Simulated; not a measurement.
## SnPb2 (model cell, started as antifluorite): heat capacity C_V against temperature, fitted and tested on a withheld row

System: SnPb2 (model cell, started as antifluorite), 1 Sn and 2 Pb in the cell, space group Fm-3m. Cell as run: a = 5.219, b = 5.219, c = 5.219 Å, angles 60.0, 60.0, 60.0°, 3 atoms. From the study “SnPb2 (model cell, started as antifluorite): from the cell to its phonons”.

Method: DFT PBEsol, scalar-relativistic, plane waves, PAW. Settings shared by all rows: cutoff 420 eV, 8×8×8 k-mesh, 2×2×2 q-mesh, Methfessel-Paxton occupations, smearing width 0.15 eV. The program's warnings: phonon interpolation lacks quadrupole term. Spin-orbit coupling is left out, which can matter for the heavy elements here. The starting cell was built on a prototype and not taken from a measurement, so the phase need not exist. These are harmonic frequencies at zero temperature: anharmonic shifts, linewidths and thermal expansion are left out.

Harmonic thermodynamic functions per atom, from the density of states. Interpolated from a 2×2×2 q mesh.

Computed values, one withheld:

| temperature (K) | heat capacity C_V (J/mol-atom/K) |
| --- | --- |
| 0 | 0.00 |
| 50 | 19.24 |
| 100 | 23.21 |
| 200 | ? |
| 300 | 24.74 |
| 400 | 24.82 |
| 500 | 24.87 |
| 600 | 24.89 |
| 700 | 24.90 |
| 800 | 24.91 |
| 900 | 24.92 |
| 1000 | 24.92 |

Q: What heat capacity C_V should the row at temperature = 200 K hold? Fit a suitable law to the other rows.

**Law.** At high temperature the harmonic heat capacity approaches 3R as C_V = 3R (1 − Θ²/20T² + b/T⁴), a parabola in 1/T², with Θ the second-moment Debye temperature. Only rows above 0.85 × 3R are used. In symbols, C_V = c0 + c1 w + c2 w², w = 10⁴/T², with heat capacity C_V in J/mol-atom/K.

**Fit.** Least squares on 9 rows gives c0 = 24.9393, c1 = -1.8225 and c2 = 0.093168.

| temperature (K) | w | computed | fit | computed − fit |
| --- | --- | --- | --- | --- |
| 100 | 1 | 23.21 | 23.210 | 0.000 |
| 300 | 0.11111 | 24.74 | 24.738 | 0.002 |
| 400 | 0.0625 | 24.82 | 24.826 | -0.006 |
| 500 | 0.04 | 24.87 | 24.867 | 0.003 |
| 600 | 0.027778 | 24.89 | 24.889 | 0.001 |
| 700 | 0.020408 | 24.90 | 24.902 | -0.002 |
| 800 | 0.015625 | 24.91 | 24.911 | -0.001 |
| 900 | 0.012346 | 24.92 | 24.917 | 0.003 |
| 1000 | 0.01 | 24.92 | 24.921 | -0.001 |

The intercept, 24.94, stands against 3R = 24.94 J/(mol K). From the linear term, Θ = √(−20 × 10⁴ c1 / c0) = 121 K.

**Prediction.** At temperature = 200 K, w = 0.25, so the law predicts 24.489 J/mol-atom/K. The computed value is 24.48 J/mol-atom/K, 0.009 below the prediction (under 0.1 % of it). The row lies between fitted rows, so this is an interpolation. The miss is 3.5 times the rms residual of the fit, 0.003.

Run time: 56 s on 4 threads of Intel Xeon Platinum 8259CL at 2.50GHz (Skylake/Cascade Lake), shared host (DFPT phonons, PBEsol, SnPb2, 3 atoms, k-mesh 8×8×8, cutoff 420 eV, q-mesh 2×2×2).

[Hosts, paths, dates, database ids (printed as entryN), source tags and the programs' standing remarks are cut or masked in the printed files.]
